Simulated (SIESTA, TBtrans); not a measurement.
# Green-function transport: 1,4-benzenediamine between adatoms on two Cu(111) faces, 3 x 3 cell

Aim: how much does the transmission of 1,4-benzenediamine between adatoms on two Cu(111) faces, 3 x 3 cell hang on the level of theory, and what does each level cost? The current runs along the third cell vector; the first and last atoms are layers of the leads.

Calculated with SIESTA 5.4.2 and TBtrans 5.4.2; PBE, numerical atomic orbitals (DZP), PseudoDojo norm-conserving files converted to PSML; other levels are named step by step, in the first sound run; inputs show where later runs differ.

In doubt: a PseudoDojo file used here is known to give poor structures and forces, which bears on pressures, cells, forces and phonons.

### Step 1. Set-up

The cell holds 90 atoms: 74 Cu, 8 H, 2 N and 6 C. Its edges and angles: a = 7.722 Å, b = 7.722 Å, c = 27.218 Å, α = 90.0°, β = 90.0°, γ = 60.0°. Regions: left electrode layer, 27 atoms (27 Cu); scattering region, 36 atoms (20 Cu, 8 H, 2 N and 6 C); right electrode layer, 27 atoms (27 Cu). The structure's axis is c.

Structure file:

```xyz
90
Lattice="7.7216 0.0000 0.0000 3.8608 6.6871 0.0000 0.0000 0.0000 27.2179" Properties=species:S:1:pos:R:3 pbc="T T T"
Cu    0.0000    0.0000    1.0508
Cu    1.2869    2.2290    1.0508
Cu    2.5739    4.4581    1.0508
Cu    2.5739    0.0000    1.0508
Cu    3.8608    2.2290    1.0508
Cu    5.1477    4.4581    1.0508
Cu    5.1477    0.0000    1.0508
Cu    6.4347    2.2290    1.0508
Cu    7.7216    4.4581    1.0508
Cu    1.2869    0.7430    3.1523
Cu    2.5739    2.9720    3.1523
Cu    3.8608    5.2011    3.1523
Cu    3.8608    0.7430    3.1523
Cu    5.1477    2.9720    3.1523
Cu    6.4347    5.2011    3.1523
Cu    6.4347    0.7430    3.1523
Cu    7.7216    2.9720    3.1523
Cu    9.0085    5.2011    3.1523
Cu    2.5739    1.4860    5.2539
Cu    3.8608    3.7151    5.2539
Cu    5.1477    5.9441    5.2539
Cu    5.1477    1.4860    5.2539
Cu    6.4347    3.7151    5.2539
Cu    7.7216    5.9441    5.2539
Cu    7.7216    1.4860    5.2539
Cu    9.0085    3.7151    5.2539
Cu   10.2955    5.9441    5.2539
Cu    3.8608    2.2290    7.1453
H     3.8542    0.5545    8.5882
H     5.3143    1.3976    8.5882
N     4.3386    1.4014    8.8680
C     4.1394    1.7465   10.2092
H     5.9369    2.9308   10.3590
H     2.2151    0.7819   10.3590
C     5.0270    2.6069   10.8561
C     2.9505    1.4080   10.8561
C     4.7711    3.0501   12.1587
C     2.6946    1.8512   12.1587
H     5.5065    3.6762   12.6559
H     1.7847    1.5273   12.6559
C     3.5822    2.7116   12.8056
N     3.3830    3.0567   14.1469
H     3.8674    3.9036   14.4266
H     2.4073    3.0605   14.4266
Cu    3.8608    2.2290   15.8695
Cu    1.2869    0.7430   17.7609
Cu    2.5739    2.9720   17.7609
Cu    3.8608    5.2011   17.7609
Cu    3.8608    0.7430   17.7609
Cu    5.1477    2.9720   17.7609
Cu    6.4347    5.2011   17.7609
Cu    6.4347    0.7430   17.7609
Cu    7.7216    2.9720   17.7609
Cu    9.0085    5.2011   17.7609
Cu    2.5739    1.4860   19.8625
Cu    3.8608    3.7151   19.8625
Cu    5.1477    5.9441   19.8625
Cu    5.1477    1.4860   19.8625
Cu    6.4347    3.7151   19.8625
Cu    7.7216    5.9441   19.8625
Cu    7.7216    1.4860   19.8625
Cu    9.0085    3.7151   19.8625
Cu   10.2955    5.9441   19.8625
Cu    0.0000    0.0000   21.9641
Cu    1.2869    2.2290   21.9641
Cu    2.5739    4.4581   21.9641
Cu    2.5739    0.0000   21.9641
Cu    3.8608    2.2290   21.9641
Cu    5.1477    4.4581   21.9641
Cu    5.1477    0.0000   21.9641
Cu    6.4347    2.2290   21.9641
Cu    7.7216    4.4581   21.9641
Cu    1.2869    0.7430   24.0656
Cu    2.5739    2.9720   24.0656
Cu    3.8608    5.2011   24.0656
Cu    3.8608    0.7430   24.0656
Cu    5.1477    2.9720   24.0656
Cu    6.4347    5.2011   24.0656
Cu    6.4347    0.7430   24.0656
Cu    7.7216    2.9720   24.0656
Cu    9.0085    5.2011   24.0656
Cu    2.5739    1.4860   26.1672
Cu    3.8608    3.7151   26.1672
Cu    5.1477    5.9441   26.1672
Cu    5.1477    1.4860   26.1672
Cu    6.4347    3.7151   26.1672
Cu    7.7216    5.9441   26.1672
Cu    7.7216    1.4860   26.1672
Cu    9.0085    3.7151   26.1672
Cu   10.2955    5.9441   26.1672
```

### Step 2. One principal layer of the lead

The half-infinite leads enter through self-energies, which come from the Hamiltonian of one bulk principal layer. This run also gives the lead's Fermi level, to which the junction is matched.

Input file ELEC.fdf:

```
SystemLabel ELEC
NumberOfAtoms 27
NumberOfSpecies 4
%block ChemicalSpeciesLabel
  1 29 Cu
  2 1 H
  3 7 N
  4 6 C
%endblock ChemicalSpeciesLabel
LatticeConstant 1.0 Ang
%block LatticeVectors
  7.721606 0.000000 0.000000
  3.860803 6.687107 0.000000
  0.000000 0.000000 6.304665
%endblock LatticeVectors
AtomicCoordinatesFormat Ang
%block AtomicCoordinatesAndAtomicSpecies
  0.000000 0.000000 1.050777 1
  1.286934 2.229036 1.050777 1
  2.573869 4.458071 1.050777 1
  2.573869 0.000000 1.050777 1
  3.860803 2.229036 1.050777 1
  5.147737 4.458071 1.050777 1
  5.147737 0.000000 1.050777 1
  6.434672 2.229036 1.050777 1
  7.721606 4.458071 1.050777 1
  1.286934 0.743012 3.152332 1
  2.573869 2.972048 3.152332 1
  3.860803 5.201083 3.152332 1
  3.860803 0.743012 3.152332 1
  5.147737 2.972048 3.152332 1
  6.434672 5.201083 3.152332 1
  6.434672 0.743012 3.152332 1
  7.721606 2.972048 3.152332 1
  9.008540 5.201083 3.152332 1
  2.573869 1.486024 5.253887 1
  3.860803 3.715059 5.253887 1
  5.147737 5.944095 5.253887 1
  5.147737 1.486024 5.253887 1
  6.434672 3.715059 5.253887 1
  7.721606 5.944095 5.253887 1
  7.721606 1.486024 5.253887 1
  9.008540 3.715059 5.253887 1
  10.295475 5.944095 5.253887 1
%endblock AtomicCoordinatesAndAtomicSpecies
XC.Functional GGA
XC.Authors PBE
PAO.BasisSize DZP
PAO.EnergyShift 0.01 Ry
PAO.SplitNorm 0.15
Mesh.Cutoff 300 Ry
ElectronicTemperature 300 K
Spin non-polarized
MaxSCFIterations 200
SCF.MustConverge true
SCF.DM.Tolerance 0.0001
SCF.H.Tolerance 0.001 eV
SCF.Mixer.Method Pulay
SCF.Mixer.Weight 0.05
SCF.Mixer.History 10
WriteMullikenPop 1
%block kgrid.MonkhorstPack
  4 0 0 0.0
  0 4 0 0.0
  0 0 16 0.0
%endblock kgrid.MonkhorstPack
Diag.ParallelOverK true
TS.HS.Save true
TS.DE.Save true
```

The run is started by

```
$ OMP_NUM_THREADS=1 mpirun -n 4 siesta ELEC.fdf > dzp.lead.out
```

Output:

```text
[set-up: chosen lines alone; mixer, timer, moment and ruler lines and repeats of a warning are left out throughout]
                           *  WELCOME TO SIESTA  *
reinit: Reading from file ELEC.fdf
reinit: System Label: ELEC
Semicore shell(s) with  8 electrons included in the valence for Cu
%block PAO.Basis                 # Define Basis set
# WARNING: This information might be incomplete!
Cu                    5                    # Species label, number of l-shells
 n=3   0   1                         # n, l, Nzeta
   2.152
   1.000
 n=4   0   2                         # n, l, Nzeta
   6.292      4.520
   1.000      1.000
 n=3   1   1                         # n, l, Nzeta
   2.384
   1.000
 n=4   1   1                         # n, l, Nzeta
   6.292
   1.000
 n=3   2   2                         # n, l, Nzeta
   4.057      2.474
   1.000      1.000
H                     1                    # Species label, number of l-shells
 n=1   0   2 P   1                   # n, l, Nzeta, Polarization, NzetaPol
   5.233      3.529
   1.000      1.000
N                     2                    # Species label, number of l-shells
 n=2   0   2                         # n, l, Nzeta
   3.944      2.617
   1.000      1.000
 n=2   1   2 P   1                   # n, l, Nzeta, Polarization, NzetaPol
   4.781      3.167
   1.000      1.000
C                     2                    # Species label, number of l-shells
 n=2   0   2                         # n, l, Nzeta
   4.484      3.048
   1.000      1.000
 n=2   1   2 P   1                   # n, l, Nzeta, Polarization, NzetaPol
   5.436      3.692
   1.000      1.000
%endblock PAO.Basis
siesta: System type = bulk
initatomlists: Number of atoms, orbitals, and projectors:     27   513   486
redata: Spin configuration                          = none
redata: Mesh Cutoff                                 =   300.0000 Ry
redata: Max. number of SCF Iter                     =      200
Total number of electrons:   513.000000
siesta: k-grid: Number of k-points = 140
Attempting to read DM from file... Failed...
InitMesh: MESH = 72 x 72 x 72 = 373248
InitMesh: Mesh cutoff (required, used) =   300.000   320.398 Ry
[...]
iscf     Eharris(eV)        E_KS(eV)     FreeEng(eV)     dDmax    Ef(eV) dHmax(eV)
   scf:    1  -138097.596941  -138900.557058  -138900.611467  1.852596  3.743502 26.734307
   scf:    2  -139117.414336  -139012.475508  -139012.527224  0.359221  2.909477 22.424746
   scf:    3  -139348.204250  -139274.915076  -139274.934404  1.246425 -0.859906  0.224194
   scf:    4  -139275.069555  -139275.024832  -139275.043265  0.023327 -0.825812  0.265078
   scf:    5  -139274.941734  -139275.000811  -139275.018531  0.070720 -0.988220  0.272643
   scf:    6  -139275.061030  -139275.047313  -139275.065301  0.022509 -0.998313  0.023068
   scf:    7  -139275.047722  -139275.047519  -139275.065457  0.005842 -1.021365  0.006339
mix: Pulay -- inversion failed, > SVD [rank/size] 4 / 6
   scf:    8  -139275.047542  -139275.047533  -139275.065466  0.000221 -1.021100  0.002959
   scf:    9  -139275.047533  -139275.047533  -139275.065466  0.000015 -1.020969  0.002569
   scf:   10  -139275.047533  -139275.047533  -139275.065466  0.000028 -1.020854  0.002391
   scf:   11  -139275.047533  -139275.047533  -139275.065467  0.000028 -1.020746  0.002237
   scf:   12  -139275.047530  -139275.047531  -139275.065468  0.000388 -1.019161  0.000263
   scf:   13  -139275.047531  -139275.047531  -139275.065468  0.000005 -1.019156  0.000182
SCF Convergence by DM+H criterion
max |DM_out - DM_in|         :     0.0000047698
max |H_out - H_in|      (eV) :     0.0001822325
SCF cycle converged after 13 iterations
[...]
siesta: E_KS(eV) =          -139275.0475
[...]
Max    0.000018    constrained
[...]
siesta: Final energy (eV):
siesta:  Band Struct. =  -18849.637767
siesta:       Kinetic =   63857.621422
siesta:       Hartree =   41863.535771
siesta:         Edftu =       0.000000
siesta:       Eso     =       0.000000
siesta:    Ext. field =       0.000000
siesta:         Exch. =  -16262.166530
siesta:         Corr. =    -862.447246
siesta:     Bulk bias =       0.000000
siesta:   Exch.-corr. =  -17124.613776
siesta:  Ion-electron = -148726.445935
siesta:       Ion-ion =  -79145.145013
siesta:       Ekinion =       0.000000
siesta: D3 dispersion =       0.000000
siesta:         Total = -139275.047531
siesta:         Fermi =      -1.019156
[...]
WARNING: BASIS_ENTHALPY and BASIS_HARRIS_ENTHALPY files are deprecated. They will be removed in future releases.
[...]
Mulliken Atomic Populations:
Atom #   charge [q] valence [e]  Species
     1    -0.000000   19.000000  Cu
     2    -0.000000   19.000000  Cu
     3    -0.000000   19.000000  Cu
     4     0.000000   19.000000  Cu
     5     0.000000   19.000000  Cu
     6    -0.000000   19.000000  Cu
     7     0.000000   19.000000  Cu
     8    -0.000000   19.000000  Cu
     9    -0.000000   19.000000  Cu
    10     0.000000   19.000000  Cu
    11    -0.000000   19.000000  Cu
    12    -0.000000   19.000000  Cu
    13     0.000000   19.000000  Cu
    14    -0.000000   19.000000  Cu
    15    -0.000000   19.000000  Cu
    16     0.000000   19.000000  Cu
    17     0.000000   19.000000  Cu
    18    -0.000000   19.000000  Cu
    19    -0.000000   19.000000  Cu
    20     0.000000   19.000000  Cu
    21     0.000000   19.000000  Cu
    22    -0.000000   19.000000  Cu
    23    -0.000000   19.000000  Cu
    24     0.000000   19.000000  Cu
    25    -0.000000   19.000000  Cu
    26    -0.000000   19.000000  Cu
    27     0.000000   19.000000  Cu
--------------------
 Total     0.000000
[...]
Job completed
Job completed
```

Wall time 4.2 min (4 MPI ranks of Arm Neoverse V1, shared host); peak memory 1.1 GiB.

Numbers from this step:

```
free energy                                    : -139275.0655 eV
Fermi energy                                   : -1.019 eV
orbitals                                       : 513
largest coupling past the next principal layer : 0 eV
```

SIESTA lists orbital radii in bohr. The longest on the lead's atoms, 6.29 bohr, is 3.33 Å, so two such orbitals overlap up to 6.66 Å; the nearest atoms of layers two apart are 8.54 Å apart. The projectors of the pseudopotentials let the Hamiltonian reach a little farther than the overlap.

The open system couples each principal layer to its neighbours alone. The stored Hamiltonian has no element past the next layer.

(Part 1 of 3 ends here.)

[Logs are printed without paths, hosts, clocks, repeated set-up lines and the standing remarks that a program may print on its own settings, such as how far it seeks lower states.]

[Hosts, paths, dates, database ids (printed as entryN), source tags and the programs' standing remarks are cut or masked in the printed files.]

[The hand estimate by Mott's formula is printed only where it lies within 25 % of the full integral.]
